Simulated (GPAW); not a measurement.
```cif
data_w5cl
_symmetry_space_group_name_H-M 'P 1'
_symmetry_Int_Tables_number 1
_cell_length_a 3.1600
_cell_length_b 3.1600
_cell_length_c 23.8696
_cell_angle_alpha 90.000
_cell_angle_beta 90.000
_cell_angle_gamma 90.000
_cell_volume 238.35
loop_
_atom_site_label
_atom_site_type_symbol
_atom_site_fract_x
_atom_site_fract_y
_atom_site_fract_z
_atom_site_occupancy
W1 W 0.00000 0.00000 0.33515 1
W2 W 0.50000 0.50000 0.40135 1
W3 W 0.00000 0.00000 0.46754 1
W4 W 0.50000 0.50000 0.53360 1
W5 W 0.00000 0.00000 0.59959 1
Cl6 Cl 0.50000 0.50000 0.67446 1
_calc_subject 'Screening of a field by Cl/W(100)'
_calc_method 'GPAW, PAW setups; slab in vacuum (and 2 further levels or steps)'
_calc_program 'GPAW 26.7.0'
_calc_settings_of_one_run 'mode pw, cutoff 400 eV, PBE, k mesh (10, 10), fermi-dirac smearing, smearing width 0.1 eV, nbands 160, dipole on, probe 5.8 Å'
_calc_cost '9 runs, 73 min in all on 1 thread of Arm Neoverse V1, shared host (the runs of this entry)'
_calc_notes 'The in-plane lattice was kept as typed, which isn’t the functional’s own and leaves some strain; spin-orbit coupling and temperature are left out.'
_calc_work_function_upper_and_lower_face '5.314 and 4.257 eV'
_calc_dipole_along_the_normal '-0.0582 e Å'
_calc_induced_dipole_per_field '0.608 e Å per V/Å'
_calc_out_of_plane_polarisability_per_area_alpha_eps_0_a '11.0 Å'
```

[Logs are printed without paths, hosts, clocks, repeated set-up lines and the standing remarks that a program may print on its own settings, such as how far it seeks lower states.]

[Hosts, paths, dates, database ids (printed as entryN), source tags and the programs' standing remarks are cut or masked in the printed files.]
